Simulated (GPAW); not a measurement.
```cif
data_nbtes
_symmetry_space_group_name_H-M 'P 1'
_symmetry_Int_Tables_number 1
_cell_length_a 3.5234
_cell_length_b 3.5234
_cell_length_c 17.3650
_cell_angle_alpha 90.000
_cell_angle_beta 90.000
_cell_angle_gamma 120.000
_cell_volume 186.69
loop_
_atom_site_label
_atom_site_type_symbol
_atom_site_fract_x
_atom_site_fract_y
_atom_site_fract_z
_atom_site_occupancy
Te1 Te 0.66667 0.33333 0.40311 1
Nb2 Nb 0.00000 0.00000 0.51579 1
S3 S 0.33333 0.66667 0.59689 1
_calc_subject 'Work function of 1T-NbSTe monolayer at several levels'
_calc_method 'GPAW, PAW setups; slab in vacuum (and 2 further levels or steps)'
_calc_program 'GPAW 26.7.0'
_calc_settings_of_one_run 'mode pw, cutoff 400 eV, PBE, k mesh (9, 9), fermi-dirac smearing, smearing width 0.05 eV, nbands 160, dipole on, probe 4.8 Å, vac 7 Å'
_calc_cost '10 runs, 9.4 min in all on 1 thread of Arm Neoverse V1, shared host (the runs of this entry)'
_calc_notes 'The relaxation of atoms and cell ran in a fully periodic cell without the dipole layer, so the atoms of this polar layer felt a small spurious field. The cell holds an odd number of electrons, so without spin polarisation it must come out metallic and without a moment, whatever its true state. The layer’s cell and atoms come from the relaxation; spin-orbit coupling and temperature are left out.'
_calc_work_function_upper_and_lower_face '5.259 and 4.374 eV'
_calc_dipole_along_the_normal '-0.0528 e Å'
```

[Logs are printed without paths, hosts, clocks, repeated set-up lines and the standing remarks that a program may print on its own settings, such as how far it seeks lower states.]

[Hosts, paths, dates, database ids (printed as entryN), source tags and the programs' standing remarks are cut or masked in the printed files.]
